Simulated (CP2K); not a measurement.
# NEXAFS of guanidinium from linear-response TDDFT, part 2 of 2

Where do the core excitations of guanidinium lie (C K edge), and which settings decide that?

CP2K 2026.2; core excitations of guanidinium by linear-response TDDFT with core-valence separation.

So far. Step 4 (GW2X correction, C K edge): Against PBEh(45%) in aug-cc-pVDZ, the leading line moves by +6.52 eV, to 291.04 eV. Step 5 (Another functional, C K edge): Against PBEh(45%) in aug-cc-pVDZ, the leading line moves by +3.48 eV, to 288.00 eV; the strength of C2's goes from 0.0836 to 0.0917. The next line of C2 over the strength cut lies 6.81 eV higher, against 5.65.

## Step 6: Another basis, C K edge

Level of this step: core excitations by linear-response TDDFT with core-valence separation, all-electron GAPW, PBEh(45%) (CP2K).

Changed: basis from aug-cc-pVDZ to pc-1.

File run.inp:

```
&GLOBAL
  PROJECT mol
  RUN_TYPE ENERGY
  PRINT_LEVEL LOW
  PREFERRED_DIAG_LIBRARY SCALAPACK
&END GLOBAL
&FORCE_EVAL
  &DFT
    BASIS_SET_FILE_NAME EMSL_BASIS_SETS
    POTENTIAL_FILE_NAME POTENTIAL
    AUTO_BASIS RI_XAS MEDIUM
    CHARGE 1
    &MGRID
      CUTOFF 300
      REL_CUTOFF 50
      NGRIDS 5
    &END MGRID
    &QS
      METHOD GAPW
    &END QS
    &POISSON
      PERIODIC NONE
      PSOLVER WAVELET
    &END POISSON
    &SCF
      SCF_GUESS ATOMIC
      EPS_SCF 1.0E-07
      MAX_SCF 60
    &END SCF
    &XC
      &XC_FUNCTIONAL
        &HYB_GGA_XC_PBEH
          _BETA 0.45
        &END HYB_GGA_XC_PBEH
      &END XC_FUNCTIONAL
      &HF
        FRACTION 0.45
        &MEMORY
          MAX_MEMORY 6000
        &END MEMORY
      &END HF
    &END XC
    &XAS_TDP
      &DONOR_STATES
        DEFINE_EXCITED BY_INDEX
        ATOM_LIST 2
        STATE_TYPES 1s
        N_SEARCH 4
        LOCALIZE
      &END DONOR_STATES
      TAMM_DANCOFF T
      N_EXCITED 30
      GRID C 150 200
      &KERNEL
        RI_REGION 3
        &XC_FUNCTIONAL
          &HYB_GGA_XC_PBEH
            _BETA 0.45
          &END HYB_GGA_XC_PBEH
        &END XC_FUNCTIONAL
        &EXACT_EXCHANGE
          FRACTION 0.45
        &END EXACT_EXCHANGE
      &END KERNEL
    &END XAS_TDP
    &LOCALIZE
    &END LOCALIZE
  &END DFT
  &SUBSYS
    &CELL
      ABC 12 12 12
      PERIODIC NONE
    &END CELL
    &TOPOLOGY
      &CENTER_COORDINATES
      &END CENTER_COORDINATES
    &END TOPOLOGY
    &COORD
      N    -0.592524    0.933316    0.748487
      C     0.002718   -0.002151   -0.002990
      N     1.340518   -0.101367   -0.008737
      N    -0.745847   -0.831644   -0.745247
      H    -1.602340    1.014800    0.788181
      H    -0.057610    1.556951    1.342404
      H     1.916448    0.503899    0.565499
      H     1.817454   -0.811523   -0.552643
      H    -1.754713   -0.739160   -0.780153
      H    -0.324105   -1.523121   -1.354803
    &END COORD
    &KIND N
      BASIS_SET pc-1
      POTENTIAL ALL
    &END KIND
    &KIND C
      BASIS_SET pc-1
      POTENTIAL ALL
    &END KIND
    &KIND H
      BASIS_SET pc-1
      POTENTIAL ALL
    &END KIND
  &END SUBSYS
&END FORCE_EVAL
```

Started as:

```bash
$ OMP_NUM_THREADS=4 cp2k.psmp -i run.inp -o run.out
```

Numbers of over 12 decimals in the logs are rounded to 6 here.

The program printed:

```text
 [... SCF ...]
 Total energy:                                              -205.502922
 [...]
  # Start of calculations for donor state of type 1s for atom   2 of kind C
    The following localized MO(s) have been associated with the donor state(s)
    based on the overlap with the components of a minimal STO basis:
                                             Spin   MO index     overlap(sum)
                                                1          4          0.99978
    The next best overlap for spin 1 is 0.00000 for MO with index    1
    Mulliken population analysis retricted to the associated MO(s) yields:
                                                  Spin  MO index     charge
                                                     1         4      1.000
    Calculations done:
    First singlet XAS excitation energy (eV):                284.365030
  !===========================================================================!
  !     End of TDDFPT driven X-rays absorption spectroscopy calculations      !
  !===========================================================================!
 ENERGY| Total FORCE_EVAL ( QS ) energy [hartree]           -205.502922
```

It took 20 s on 4 threads of Arm Neoverse V1, shared host; peak memory 1.2 GiB; 44 s of CPU time.

Against PBEh(45%) in aug-cc-pVDZ, the leading line moves by -0.15 eV, to 284.37 eV; the strength of C2's goes from 0.0836 to 0.0929. The next line of C2 over the strength cut lies 5.87 eV higher, against 5.65.

| atom | energy (eV) | states | strength, one atom |
| --- | --- | --- | --- |
| C2 (bonded to 3 N) | 284.37 | 1 | 0.0929 |
|  | 290.24 | 2 | 0.0556 |
|  | 290.99 | 2 | 0.0065 |
|  | 295.50 | 1 | 0.0260 |

## Step 7: Full TDDFT, C K edge

Changed: the Tamm–Dancoff approximation dropped. The orbitals of the earlier run with this functional and basis are copied in, so most of the SCF is skipped.

File run.inp:

```
&GLOBAL
  PROJECT mol
  RUN_TYPE ENERGY
  PRINT_LEVEL LOW
  PREFERRED_DIAG_LIBRARY SCALAPACK
&END GLOBAL
&FORCE_EVAL
  &DFT
    BASIS_SET_FILE_NAME EMSL_BASIS_SETS
    POTENTIAL_FILE_NAME POTENTIAL
    AUTO_BASIS RI_XAS MEDIUM
    CHARGE 1
    &MGRID
      CUTOFF 300
      REL_CUTOFF 50
      NGRIDS 5
    &END MGRID
    &QS
      METHOD GAPW
    &END QS
    &POISSON
      PERIODIC NONE
      PSOLVER WAVELET
    &END POISSON
    &SCF
      SCF_GUESS RESTART
      EPS_SCF 1.0E-07
      MAX_SCF 60
    &END SCF
    &XC
      &XC_FUNCTIONAL
        &HYB_GGA_XC_PBEH
          _BETA 0.45
        &END HYB_GGA_XC_PBEH
      &END XC_FUNCTIONAL
      &HF
        FRACTION 0.45
        &MEMORY
          MAX_MEMORY 6000
        &END MEMORY
      &END HF
    &END XC
    &XAS_TDP
      &DONOR_STATES
        DEFINE_EXCITED BY_INDEX
        ATOM_LIST 2
        STATE_TYPES 1s
        N_SEARCH 4
        LOCALIZE
      &END DONOR_STATES
      TAMM_DANCOFF F
      N_EXCITED 30
      GRID C 150 200
      &KERNEL
        RI_REGION 3
        &XC_FUNCTIONAL
          &HYB_GGA_XC_PBEH
            _BETA 0.45
          &END HYB_GGA_XC_PBEH
        &END XC_FUNCTIONAL
        &EXACT_EXCHANGE
          FRACTION 0.45
        &END EXACT_EXCHANGE
      &END KERNEL
    &END XAS_TDP
    &LOCALIZE
    &END LOCALIZE
  &END DFT
  &SUBSYS
    &CELL
      ABC 12 12 12
      PERIODIC NONE
    &END CELL
    &TOPOLOGY
      &CENTER_COORDINATES
      &END CENTER_COORDINATES
    &END TOPOLOGY
    &COORD
      N    -0.592524    0.933316    0.748487
      C     0.002718   -0.002151   -0.002990
      N     1.340518   -0.101367   -0.008737
      N    -0.745847   -0.831644   -0.745247
      H    -1.602340    1.014800    0.788181
      H    -0.057610    1.556951    1.342404
      H     1.916448    0.503899    0.565499
      H     1.817454   -0.811523   -0.552643
      H    -1.754713   -0.739160   -0.780153
      H    -0.324105   -1.523121   -1.354803
    &END COORD
    &KIND N
      BASIS_SET aug-cc-pVDZ
      POTENTIAL ALL
    &END KIND
    &KIND C
      BASIS_SET aug-cc-pVDZ
      POTENTIAL ALL
    &END KIND
    &KIND H
      BASIS_SET aug-cc-pVDZ
      POTENTIAL ALL
    &END KIND
  &END SUBSYS
&END FORCE_EVAL
```

The program printed:

```text
 [... SCF ...]
 Total energy:                                              -205.582487
 [...]
  # Start of calculations for donor state of type 1s for atom   2 of kind C
    The following localized MO(s) have been associated with the donor state(s)
    based on the overlap with the components of a minimal STO basis:
                                             Spin   MO index     overlap(sum)
                                                1          4          1.00526
    The next best overlap for spin 1 is 0.00000 for MO with index    1
    Mulliken population analysis retricted to the associated MO(s) yields:
                                                  Spin  MO index     charge
                                                     1         4      1.006
    Calculations done:
    First singlet XAS excitation energy (eV):                284.516312
  !===========================================================================!
  !     End of TDDFPT driven X-rays absorption spectroscopy calculations      !
  !===========================================================================!
 ENERGY| Total FORCE_EVAL ( QS ) energy [hartree]           -205.582487
```

The job ended after 9.6 s (4 threads; peak memory 1.5 GiB; 25 s of CPU time).

Against PBEh(45%) in aug-cc-pVDZ, the leading lines stay where they were.

## Step 8: The C K edge level by level

| level | exact exchange (%) | C2 (eV) |
| --- | --- | --- |
| PBEh(45%) | 45 | 284.52 |
| PBEh(60%) | 60 | 288.00 |
| PBEh(45%) + GW2X | 45 | 291.04 |

Leading lines.

## Step 9: Summary of results

| Property | Result |
| --- | --- |
| C 1s ionisation energy, PBEh(45%) + GW2X | C2 302.34 eV |
| C K edge, leading lines, PBEh(45%) + GW2X | C2 291.04 eV |

**Reading.** At the C K edge the leading line of C2 moves from 284.5 eV (PBEh(45%)) to 288.0 eV (PBEh(60%)); with GW2X it lies at 291.0 eV (PBEh(45%)). Lines are vertical, at one geometry, with no vibrational structure. GW2X ionisation energies and lines can be off by 1 to 2 eV either way, and a good line position may hide errors that cancel. These values hold no scalar relativity, about 0.1 eV for C 1s. Rydberg lines, and the discretised continuum above threshold, depend on the basis and the box. The ion (charge +1) is isolated, with no counter-ion or solvent.

[Banner, clock and machine lines of the logs are left out without a mark of their own.]

[Logs are printed without paths, hosts, clocks, repeated set-up lines and the standing remarks that a program may print on its own settings, such as how far it seeks lower states.]

[Hosts, paths, dates, database ids (printed as entryN), source tags and the programs' standing remarks are cut or masked in the printed files.]
